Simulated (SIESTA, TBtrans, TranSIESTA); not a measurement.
# Nb chain with two Al atoms in line (relaxed at zero bias, lead layers held): electron transport, part 2 of 4

Aim: how much does the transmission of Nb chain with two Al atoms in line (relaxed at zero bias, lead layers held) hang on the level of theory, and what does each level cost? The current runs along the third cell vector; the first and last atoms are layers of the leads.

SIESTA 5.4.2, TranSIESTA 5.4.2 and TBtrans 5.4.2; PBE, numerical atomic orbitals (DZP), PseudoDojo norm-conserving files converted to PSML; other levels are named step by step (the session's first sound run).

So far. Step 2 (Relaxation with the leads held): The path lists 8 of the run's 9 geometries; the energy of the last one is missing from the table. From the first geometry to the last the energy changes by -0.903 eV. Step 3 (Bulk run of the lead): SIESTA lists orbital radii in bohr. The longest on the lead's atoms, 7.97 bohr, is 4.22 Å, so two such orbitals overlap up to 8.43 Å; the nearest atoms of layers two apart are 11.75 Å apart.

**4. Self-consistent junction, 0 V, case PBE, DZP**

This step: PBE, numerical atomic orbitals (DZP), PseudoDojo norm-conserving files converted to PSML; open system by non-equilibrium Green functions (TranSIESTA 5.4.2).

System of this step: Nb chain with two Al atoms in line as built, then relaxed. The cell holds 14 atoms: 12 Nb and 2 Al. Its edges and angles: a = 9.000 Å, b = 9.000 Å, c = 32.998 Å, α = 90.0°, β = 90.0°, γ = 90.0°. Regions: left electrode layer, 4 atoms (4 Nb); scattering region, 6 atoms (4 Nb and 2 Al); right electrode layer, 4 atoms (4 Nb). Vacuum lies along a and b. The structure's axis is c.

Now the junction itself. A periodic cycle gives a start, then the density is found from Green functions with open boundaries, summed on a complex contour that starts below the deepest valence shell.

DEV.fdf

```
SystemLabel DEV
NumberOfAtoms 14
NumberOfSpecies 2
%block ChemicalSpeciesLabel
  1 41 Nb
  2 13 Al
%endblock ChemicalSpeciesLabel
LatticeConstant 1.0 Ang
%block LatticeVectors
  9.000000 0.000000 0.000000
  0.000000 9.000000 0.000000
  0.000000 0.000000 32.998200
%endblock LatticeVectors
AtomicCoordinatesFormat Ang
%block AtomicCoordinatesAndAtomicSpecies
  4.500000 4.500000 1.175000 1
  4.500000 4.500000 3.525000 1
  4.500000 4.500000 5.875000 1
  4.500000 4.500000 8.225000 1
  4.500000 4.500000 10.637653 1
  4.500000 4.500000 12.751543 1
  4.500000 4.500000 15.274944 2
  4.500000 4.500000 17.723259 2
  4.500000 4.500000 20.246667 1
  4.500000 4.500000 22.360551 1
  4.500000 4.500000 24.773200 1
  4.500000 4.500000 27.123200 1
  4.500000 4.500000 29.473200 1
  4.500000 4.500000 31.823200 1
%endblock AtomicCoordinatesAndAtomicSpecies
XC.Functional GGA
XC.Authors PBE
PAO.BasisSize DZP
PAO.EnergyShift 0.01 Ry
PAO.SplitNorm 0.15
Mesh.Cutoff 300 Ry
ElectronicTemperature 300 K
Spin non-polarized
MaxSCFIterations 200
SCF.MustConverge true
SCF.DM.Tolerance 0.002
SCF.H.Tolerance 0.03 eV
TS.SCF.DM.Tolerance 0.0001
TS.SCF.H.Tolerance 2.205e-04 Ry
SCF.Mixer.Method Pulay
SCF.Mixer.Weight 0.1
SCF.Mixer.History 10
WriteMullikenPop 1
%block kgrid.MonkhorstPack
  1 0 0 0.0
  0 1 0 0.0
  0 0 5 0.0
%endblock kgrid.MonkhorstPack
%block TS.Elecs
  Left
  Right
%endblock TS.Elecs
%block TS.Elec.Left
  HS ELEC.TSHS
  DM-init bulk
  chemical-potential Left
  semi-inf-direction -A3
  electrode-position 1
  bulk true
  Eta 0.0001 eV
  Out-of-core true
  tbt.Out-of-core false
%endblock TS.Elec.Left
%block TS.Elec.Right
  HS ELEC.TSHS
  DM-init bulk
  chemical-potential Right
  semi-inf-direction +A3
  electrode-position end -1
  bulk true
  Eta 0.0001 eV
  Out-of-core true
  tbt.Out-of-core false
%endblock TS.Elec.Right
%block TS.ChemPots
  Left
  Right
%endblock TS.ChemPots
%block TS.ChemPot.Left
  mu V/2
  contour.eq
    begin
      C-Left
      T-Left
    end
%endblock TS.ChemPot.Left
%block TS.Contour.C-Left
  part circle
  from -80.0 eV + V/2 to -10 kT + V/2
  points 40
  method g-legendre
%endblock TS.Contour.C-Left
%block TS.Contour.T-Left
  part tail
  from prev to inf
  points 10
  method g-fermi
%endblock TS.Contour.T-Left
%block TS.ChemPot.Right
  mu -V/2
  contour.eq
    begin
      C-Right
      T-Right
    end
%endblock TS.ChemPot.Right
%block TS.Contour.C-Right
  part circle
  from -80.0 eV - V/2 to -10 kT - V/2
  points 40
  method g-legendre
%endblock TS.Contour.C-Right
%block TS.Contour.T-Right
  part tail
  from prev to inf
  points 10
  method g-fermi
%endblock TS.Contour.T-Right
TS.Elecs.Neglect.Principal true
TS.Contours.Eq.Pole 2.5 eV
%block TS.Contours.nEq
  neq
%endblock TS.Contours.nEq
%block TS.Contour.nEq.neq
  part line
  from -|V|/2 - 5 kT to |V|/2 + 5 kT
  delta 0.02 eV
  method mid-rule
%endblock TS.Contour.nEq.neq
SaveElectrostaticPotential true
DM.UseSaveDM true
SolutionMethod transiesta
TS.Voltage 0 eV
TS.SCF.dQ.Converge false
TS.Contours.nEq.Eta 0.005 eV
```

On the command line:

```
> OMP_NUM_THREADS=1 mpirun -n 4 siesta DEV.fdf > dzp.scf0.out
```

The program printed:

```text
[set-up: chosen lines alone; mixer, timer, moment and ruler lines and repeats of a warning are left out throughout]
                           *  WELCOME TO SIESTA  *
reinit: Reading from file DEV.fdf
reinit: System Label: DEV
Semicore shell(s) with  8 electrons included in the valence for Nb
# WARNING: This information might be incomplete!
siesta: System type = chain
initatomlists: Number of atoms, orbitals, and projectors:     14   254   252
redata: Spin configuration                          = none
redata: Mesh Cutoff                                 =   300.0000 Ry
redata: Max. number of SCF Iter                     =      200
Total number of electrons:   162.000000
siesta: k-grid: Number of k-points = 3
ts: Voltage                                         =    0.0000 Volts
ts: Electronic temperature                          =  300.000000 K
ts: Solution method                                 =    BTD
ts:           >> Electrodes <<
ts: >> Left
ts:   Semi-infinite direction for electrode         = negative wrt. E3
ts:   Chemical shift                                =    0.000000 eV
ts:   Electronic temperature                        =  300.000000 K
ts:   Bulk H, S in electrode region                 =    T
ts: >> Right
ts:   Semi-infinite direction for electrode         = positive wrt. E3
ts:   Chemical shift                                =    0.000000 eV
ts:   Electronic temperature                        =  300.000000 K
ts:   Bulk H, S in electrode region                 =    T
ts:            >> Residual contour <<
ts:    Number of poles                              =   16
ts:          >> Equilibrium contour <<
 Left principal cell is perfect!
 Right principal cell is perfect!
Attempting to read DM, EDM from TSDE file... Failed...
Attempting to read DM from file... Failed...
transiesta: Initialization run using siesta
InitMesh: MESH = 96 x 96 x 360 = 3317760
InitMesh: Mesh cutoff (required, used) =   300.000   314.456 Ry
[...]
iscf     Eharris(eV)        E_KS(eV)     FreeEng(eV)     dDmax    Ef(eV) dHmax(eV)
   scf:    1   -19924.456269   -20244.440635   -20244.545118  1.366179 -2.206669 63.954910
   scf:    2   -11811.440127   -17852.669955   -17852.691799  2.269860 -1.008445269.436882
   scf:    3   -21087.007993   -20207.798981   -20207.876035  1.625981 -2.328630 72.450763
   scf:    4   -20377.811304   -20364.756204   -20364.887790  0.865500 -2.408279 23.722896
   scf:    5   -20387.558915   -20381.411570   -20381.552522  0.229667 -2.698762 16.318657
   scf:    6   -20336.538215   -20373.145145   -20373.236616  0.341262 -3.109857 18.019993
   scf:    7   -20391.927743   -20389.036936   -20389.140050  0.225376 -3.130579  8.512594
   scf:    8   -19786.093385   -20196.810478   -20196.884008  0.778237 -3.427376 71.026589
   scf:    9   -20405.996913   -20315.072908   -20315.152825  0.189151 -3.502048 44.396587
   scf:   10   -20372.602721   -20345.797085   -20345.901783  0.130152 -3.532879 34.547879
   scf:   11   -20372.457805   -20360.095130   -20360.214152  0.112459 -3.582906 30.016743
   scf:   12   -20280.319037   -20372.078908   -20372.199153  0.583288 -3.649940 23.682809
[... 120 further cycles ...]
ts-scf:  105   -26043.323347   -26043.283363   -26043.283363  0.001436 -3.540574  0.115924
ts-q:         D        E1        C1        E2        C2         dQ
ts-q:    57.796    50.904     0.613    50.904     0.606 -0.806E-01
ts-scf:  106   -26043.319939   -26043.301849   -26043.301849  0.001154 -3.540574  0.082491
ts-q:    57.799    50.904     0.609    50.904     0.604 -0.841E-01
ts-scf:  107   -26043.067551   -26043.185093   -26043.185093  0.001999 -3.540574  0.072619
ts-q:    57.804    50.904     0.607    50.904     0.602 -0.829E-01
ts-scf:  108   -26043.124016   -26043.154474   -26043.154474  0.001273 -3.540574  0.039098
ts-q:    57.801    50.904     0.608    50.904     0.605 -0.815E-01
ts-scf:  109   -26043.342800   -26043.248527   -26043.248527  0.003038 -3.540574  0.036733
ts-q:    57.801    50.904     0.607    50.904     0.607 -0.808E-01
ts-scf:  110   -26043.278398   -26043.263415   -26043.263415  0.001403 -3.540574  0.006298
ts-q:    57.802    50.904     0.607    50.904     0.607 -0.799E-01
ts-scf:  111   -26043.206981   -26043.235120   -26043.235120  0.001436 -3.540574  0.005076
ts-q:    57.801    50.904     0.607    50.904     0.607 -0.801E-01
ts-scf:  112   -26043.236209   -26043.235680   -26043.235680  0.000482 -3.540574  0.003678
ts-q:    57.801    50.904     0.607    50.904     0.607 -0.803E-01
ts-scf:  113   -26043.235161   -26043.235443   -26043.235443  0.000489 -3.540574  0.003094
ts-q:    57.801    50.904     0.607    50.904     0.607 -0.803E-01
ts-scf:  114   -26043.242771   -26043.239100   -26043.239100  0.000326 -3.540574  0.001686
ts-q:    57.802    50.904     0.607    50.904     0.607 -0.803E-01
ts-scf:  115   -26043.225084   -26043.232101   -26043.232101  0.000116 -3.540574  0.001392
ts-q:    57.802    50.904     0.607    50.904     0.607 -0.802E-01
ts-scf:  116   -26043.230949   -26043.231509   -26043.231509  0.000060 -3.540574  0.001257
SCF Convergence by DM+H criterion
max |DM_out - DM_in|         :     0.0000598934
max |H_out - H_in|      (eV) :     0.0012572367
     Q(TS) - Q(dev)          :    -0.0801756382
SCF cycle converged after 116 iterations
[...]
siesta: E_KS(eV) =           -20385.4501
[...]
Max   12.584654    constrained
[...]
Max   12.584654    constrained
[...]
transiesta: Charge distribution, target =    162.00000
Total charge                  [Q]  :    161.91982
Device                        [D]  :     57.80167
Left                          [E1] :    50.90426
Left                 / device [C1] :     0.60691
Right                         [E2] :    50.90426
Right                / device [C2] :     0.60699
Other                         [O]  :      1.09574
Excess charge                [dQ]  : -8.01756E-02
[...]
siesta: Final energy (eV):
siesta:  Band Struct. =   -4215.886449
siesta:       Kinetic =    6093.462041
siesta:       Hartree =   15276.221257
siesta:         Edftu =       0.000000
siesta:       Eso     =       0.000000
siesta:    Ext. field =       0.000000
siesta:         Exch. =   -4012.976230
siesta:         Corr. =    -288.302429
siesta:     Bulk bias =       0.000000
siesta:   Exch.-corr. =   -4301.278659
siesta:  Ion-electron =  -37609.122047
siesta:       Ion-ion =     155.267342
siesta:       Ekinion =       0.000000
siesta: D3 dispersion =       0.000000
siesta:         Total =  -20385.450065
ts:         E-dN  =       0.000000
ts:     Band Stru =   -1435.379659
ts:       Kinetic =    2094.519554
ts:      Ion-elec =  -39267.961004
ts:         Total =  -26043.231509
siesta:         Fermi =      -3.540574
siesta: Atomic forces (eV/Ang):
siesta:      1    0.000000   -0.000000    0.024919
siesta:      2   -0.000000   -0.000000    0.045722
siesta:      3    0.000000    0.000000   -1.054848
siesta:      4   -0.000000   -0.000000  -12.503412
siesta:      5   -0.000000   -0.000000   12.584654
siesta:      6    0.000000   -0.000000   -0.460309
siesta:      7    0.000000   -0.000000   -0.084734
siesta:      8   -0.000000   -0.000000    0.084666
siesta:      9   -0.000000    0.000000    0.459160
siesta:     10   -0.000000   -0.000000  -12.582546
siesta:     11    0.000000   -0.000000   12.502801
siesta:     12   -0.000000   -0.000000    1.054367
siesta:     13   -0.000000   -0.000000   -0.045606
siesta:     14   -0.000000   -0.000000   -0.024788
siesta: ----------------------------------------
siesta:    Tot   -0.000000   -0.000000    0.000045
[...]
WARNING: BASIS_ENTHALPY and BASIS_HARRIS_ENTHALPY files are deprecated. They will be removed in future releases.
[...]
Mulliken Atomic Populations:
Atom #   charge [q] valence [e]  Species
     1    -0.000000   13.000000  Nb
     2    -0.000040   13.000040  Nb
     3     0.012610   12.987390  Nb
     4     0.231848   12.768152  Nb
     5    -0.365960   13.365960  Nb
     6     0.076408   12.923592  Nb
     7     0.085300    2.914700  Al
     8     0.085221    2.914779  Al
     9     0.076387   12.923613  Nb
    10    -0.365976   13.365976  Nb
    11     0.231821   12.768179  Nb
    12     0.012597   12.987403  Nb
    13    -0.000040   13.000040  Nb
    14     0.000000   13.000000  Nb
--------------------
 Total     0.080176
[...]
dhscf: Vacuum level (max, mean) =   -0.036044   -0.096095 eV
[...]
Job completed
Job completed
```

Run time: 2.2 min. Hardware: 4 MPI ranks of Arm Neoverse V2, shared host; peak memory 1.2 GiB.

This step gave:

| Property | Result |
| --- | --- |
| orbitals | 254 |
| excess charge of the open region | -0.0802 e |

The open region is not held to a fixed charge; it ends 0.080 electron under neutrality, which can shift levels. The largest force on an atom between the electrode layers and over 3 Å from them is 0.46 eV/Å.

**5. T(E) at 0 V, case PBE, DZP**

This step: PBE, numerical atomic orbitals (DZP), PseudoDojo norm-conserving files converted to PSML; open system by non-equilibrium Green functions (TBtrans 5.4.2).

With the Hamiltonian fixed, the transmission follows on an energy grid along the real axis; no further self-consistency is needed.

TBT.fdf

```
TS.Voltage 0 eV
%block TBT.k
  1 0 0 0.0
  0 1 0 0.0
  0 0 1 0.0
%endblock TBT.k
%block TBT.Contour.line
  from -2.0125 eV to 2.0125 eV
  delta 0.025 eV
  method mid-rule
%endblock TBT.Contour.line
TBT.T.Bulk true
TBT.DOS.Gf true
TBT.T.Eig 3
TBT.Elecs.Eta 0.0001 eV
TBT.DOS.A true
TBT.Current.Orb true
%include DEV.fdf
```

On the command line:

```
> OMP_NUM_THREADS=1 mpirun -n 4 tbtrans TBT.fdf > dzp.tbt0.out
```

The program printed:

```text
[set-up: chosen lines alone; mixer, timer, moment and ruler lines and repeats of a warning are left out throughout]
                           *  WELCOME TO TBtrans  *
reinit: Reading from file TBT.fdf
reinit: System Label: DEV
tbt: Number of transport k-points = 1
tbt: Electronic temperature (reference)             =  300.0000 K
tbt: No applied bias
tbt:           >> Electrodes <<
tbt: >> Left
tbt:   Chemical shift                               =    0.000000 eV
tbt:   Electronic temperature                       =  300.000000 K
tbt:   Electrode self-energy imaginary Eta          =  0.1000E-03 eV
tbt: >> Right
tbt:   Chemical shift                               =    0.000000 eV
tbt:   Electronic temperature                       =  300.000000 K
tbt:   Electrode self-energy imaginary Eta          =  0.1000E-03 eV
ts:              >> TBtrans contour <<
 Left principal cell is perfect!
 Right principal cell is perfect!
Region (6): [A]-device
  [ 5 -- 10 ]
  [ 1 -- 4 ]
  [ 5 -- 8 ]
  [ 11 -- 14 ]
  [ 7 -- 10 ]
Region (3): [TRI] device region
tbt: [memory] sum of electrode and sparse: 1.264 MB
tbt: Estimated file size of DEV.TBT.nc: 4.894 MB
[...]
Currents (ensure entire Fermi function window):
Left -> Right, V [V] / I [A]:  0.00000     V /  0.00000     A
Left -> Right, V [V] / P [W]:  0.00000     V /  0.00000     W
```

Run time: 2.6 s. Hardware: 4 MPI ranks; peak memory 0.19 GiB.

Numbers from this step:

```yaml
transmission_at_the_fermi_level: 1.822
open_channels_of_the_lead: 5.997
conductance: 1.780 G₀
thermopower: -24.21 μV/K
```

One spin. Table of transmission by energy, zero at the Fermi level:

| energy (eV) | transmission |
| --- | --- |
| -2.000 | 0.537 |
| -1.800 | 0.541 |
| -1.600 | 0.481 |
| -1.400 | 0.611 |
| -1.200 | 0.854 |
| -1.000 | 1.01 |
| -0.800 | 0.840 |
| -0.600 | 0.588 |
| -0.400 | 0.482 |
| -0.200 | 0.682 |
| 0.000 | 1.82 |
| 0.100 | 2.20 |
| 0.200 | 1.83 |
| 0.400 | 1.15 |
| 0.600 | 0.949 |
| 0.800 | 0.959 |
| 1.000 | 1.12 |
| 1.200 | 1.47 |
| 1.400 | 2.05 |
| 1.525 | 2.32 |
| 1.600 | 1.95 |
| 1.800 | 0.453 |
| 2.000 | 0.568 |

Mulliken DOS an atom, one spin over height of the atomic layer and energy from the Fermi level.

Values in states/eV, 22 rows by 6 columns, each cell a mean:
```
0.59 0.47 0.07 0.07 0.47 0.59
1.52 1.12 0.31 0.31 1.12 1.52
1.42 1.55 0.94 0.94 1.55 1.42
0.79 1.08 0.67 0.67 1.08 0.79
0.54 0.87 0.43 0.43 0.87 0.54
0.40 0.80 0.32 0.32 0.80 0.40
0.31 0.79 0.28 0.28 0.79 0.31
0.27 0.83 0.30 0.30 0.83 0.27
0.30 0.91 0.41 0.41 0.91 0.30
0.48 1.09 0.76 0.76 1.09 0.48
0.95 1.48 1.46 1.46 1.48 0.95
2.03 2.17 1.07 1.07 2.17 2.03
2.28 1.87 0.50 0.50 1.87 2.28
0.15 0.45 0.31 0.31 0.45 0.15
0.17 0.49 0.27 0.27 0.49 0.17
0.24 0.57 0.29 0.29 0.57 0.24
0.34 0.62 0.28 0.28 0.62 0.34
0.47 0.62 0.23 0.23 0.62 0.47
0.70 0.64 0.16 0.16 0.64 0.70
1.46 1.01 0.07 0.07 1.01 1.46
0.39 0.44 0.12 0.12 0.44 0.39
0.41 0.42 0.12 0.12 0.42 0.41
```
Columns: height of the atomic layer (Å) from 10.6 to 22.4 (not evenly spaced); rows upwards: energy from the Fermi level (eV) from -2 to 2.

One spin. Open channels of the lead against energy, zero at the Fermi level:

| energy (eV) | open channels of the lead |
| --- | --- |
| -2.000 | 3.00 |
| -1.800 | 3.00 |
| -1.600 | 3.00 |
| -1.400 | 4.00 |
| -1.200 | 4.00 |
| -1.000 | 4.00 |
| -0.800 | 4.00 |
| -0.600 | 4.00 |
| -0.400 | 4.00 |
| -0.200 | 6.00 |
| 0.000 | 6.00 |
| 0.200 | 6.00 |
| 0.400 | 6.00 |
| 0.600 | 6.00 |
| 0.800 | 6.00 |
| 1.000 | 6.00 |
| 1.200 | 6.00 |
| 1.400 | 6.00 |
| 1.600 | 6.00 |
| 1.800 | 5.98 |
| 2.000 | 2.00 |

The density of states, device has structure finer than the step of the table below, so its rows give means over 0.1 eV, whole bins alone (the curve runs from -2 to 2 eV). Peaks (eV: height): -1.52: 10.1, -0.23: 12.9, 1.62: 8.55, 1.93: 5.43.

One spin; device region. Density of states, device against energy, zero at the Fermi level; means over each step:

| energy (eV) | density of states, device (states/eV) |
| --- | --- |
| -1.9 | 1.87 |
| -1.8 | 1.84 |
| -1.7 | 1.95 |
| -1.6 | 3.07 |
| -1.5 | 5.57 |
| -1.4 | 3.04 |
| -1.3 | 2.73 |
| -1.2 | 2.62 |
| -1.1 | 2.56 |
| -1.0 | 2.48 |
| -0.9 | 2.32 |
| -0.8 | 2.13 |
| -0.7 | 1.95 |
| -0.6 | 1.83 |
| -0.5 | 1.79 |
| -0.4 | 1.85 |
| -0.3 | 8.77 |
| -0.2 | 12.5 |
| -0.1 | 10.6 |
| 0.0 | 9.18 |
| 0.1 | 7.71 |
| 0.2 | 5.77 |
| 0.3 | 4.34 |
| 0.4 | 3.52 |
| 0.5 | 3.06 |
| 0.6 | 2.82 |
| 0.7 | 2.73 |
| 0.8 | 2.74 |
| 0.9 | 2.83 |
| 1.0 | 3.02 |
| 1.1 | 3.30 |
| 1.2 | 3.71 |
| 1.3 | 4.32 |
| 1.4 | 5.30 |
| 1.5 | 6.85 |
| 1.6 | 8.33 |
| 1.7 | 7.24 |
| 1.8 | 4.34 |
| 1.9 | 2.38 |

Eigenchannel transmission against energy, zero at the Fermi level:

| energy (eV) | channel 1 | channel 2 | channel 3 |
| --- | --- | --- | --- |
| -2.000 | 0.536 | 4.5e-4 | 4.5e-4 |
| -1.800 | 0.540 | 6.2e-4 | 6.2e-4 |
| -1.600 | 0.479 | 9.2e-4 | 9.2e-4 |
| -1.400 | 0.607 | 0.00146 | 0.00146 |
| -1.200 | 0.849 | 0.00249 | 0.00249 |
| -1.000 | 1.000 | 0.00459 | 0.00459 |
| -0.800 | 0.822 | 0.00929 | 0.00929 |
| -0.600 | 0.545 | 0.0213 | 0.0213 |
| -0.400 | 0.366 | 0.0581 | 0.0581 |
| -0.200 | 0.269 | 0.206 | 0.206 |
| 0.000 | 0.803 | 0.803 | 0.217 |
| 0.200 | 0.821 | 0.821 | 0.190 |
| 0.400 | 0.488 | 0.488 | 0.178 |
| 0.600 | 0.386 | 0.386 | 0.178 |
| 0.800 | 0.386 | 0.386 | 0.187 |
| 1.000 | 0.458 | 0.458 | 0.206 |
| 1.200 | 0.616 | 0.616 | 0.238 |
| 1.400 | 0.885 | 0.885 | 0.285 |
| 1.600 | 0.801 | 0.801 | 0.353 |
| 1.800 | 0.447 | 0.00330 | 0.00330 |
| 2.000 | 0.568 | 9.1e-5 | 1.8e-9 |

The conductance is 1.78 G0. The largest eigenchannels at the Fermi level pass 0.80, 0.80 and 0.22. By hand: With G0 = 2e²/h = 77.48 µS, G = 1.78 × 77.48 µS = 138 µS, a resistance of 7.25 kΩ. Mott's formula S = −(π²k²T/3e) d ln T/dE has the factor 7.33 µV/K × eV at 300 K; T(−0.05 eV) = 1.433 and T(+0.05 eV) = 2.122 give a slope of 3.93 per eV and S ≈ -28.8 µV/K, against -24.2 from the full integral. The shot noise follows from the channels: F = ΣT(1 − T)/ΣT = 0.487 / 1.82 = 0.27.

**6. Self-consistent junction, 0 V, case periodic cell**

This step: PBE, numerical atomic orbitals (DZP), PseudoDojo norm-conserving files converted to PSML; periodic run of the junction (SIESTA 5.4.2).

Changed here: periodic cell. A periodic run needs no contour and no self-energies in its cycle; at zero bias it agrees with the open one where the leads screen well.

DEV.fdf, as its differences from that of step 4:

```diff
@@ -40,6 +40,4 @@
 SCF.MustConverge true
-SCF.DM.Tolerance 0.002
-SCF.H.Tolerance 0.03 eV
-TS.SCF.DM.Tolerance 0.0001
-TS.SCF.H.Tolerance 2.205e-04 Ry
+SCF.DM.Tolerance 0.0001
+SCF.H.Tolerance 0.001 eV
 SCF.Mixer.Method Pulay
@@ -136,5 +134,3 @@
 DM.UseSaveDM true
-SolutionMethod transiesta
-TS.Voltage 0 eV
-TS.SCF.dQ.Converge false
-TS.Contours.nEq.Eta 0.005 eV
+SolutionMethod diagon
+TS.HS.Save true
```

On the command line:

```
> OMP_NUM_THREADS=1 mpirun -n 4 siesta DEV.fdf > periodic.scf0.out
```

The program printed:

```text
[...]
initatomlists: Number of atoms, orbitals, and projectors:     14   254   252
siesta: k-grid: Number of k-points = 3
Attempting to read DM from file... Failed...
InitMesh: MESH = 96 x 96 x 360 = 3317760
[...]
iscf     Eharris(eV)        E_KS(eV)     FreeEng(eV)     dDmax    Ef(eV) dHmax(eV)
[...]
scf:   30   -20393.301565   -20393.301575   -20393.420340  0.000095 -3.437257  0.005452
   scf:   31   -20393.301575   -20393.301576   -20393.420340  0.000092 -3.437034  0.003996
   scf:   32   -20393.301565   -20393.301571   -20393.420341  0.000086 -3.437028  0.002061
   scf:   33   -20393.301567   -20393.301569   -20393.420342  0.000067 -3.437040  0.000661
[...]
SCF Convergence by DM+H criterion
max |DM_out - DM_in|         :     0.0000670383
max |H_out - H_in|      (eV) :     0.0006606083
SCF cycle converged after 33 iterations
siesta:         Total =  -20393.301569
siesta:         Fermi =      -3.437040
dhscf: Vacuum level (max, mean) =    0.094641    0.074376 eV
Job completed
```

It took 34 s on 4 MPI ranks; peak memory 1.3 GiB.

Counted from each run's Fermi level, the end layer's on-site energies lie 0.0021 eV from those of the bulk electrode, a small step on average.

(Continued in part 3 of 4.)

[Logs are printed without paths, hosts, clocks, repeated set-up lines and the standing remarks that a program may print on its own settings, such as how far it seeks lower states.]

[Hosts, paths, dates, database ids (printed as entryN), source tags and the programs' standing remarks are cut or masked in the printed files.]

[The hand estimate by Mott's formula is printed only where it lies within 25 % of the full integral.]
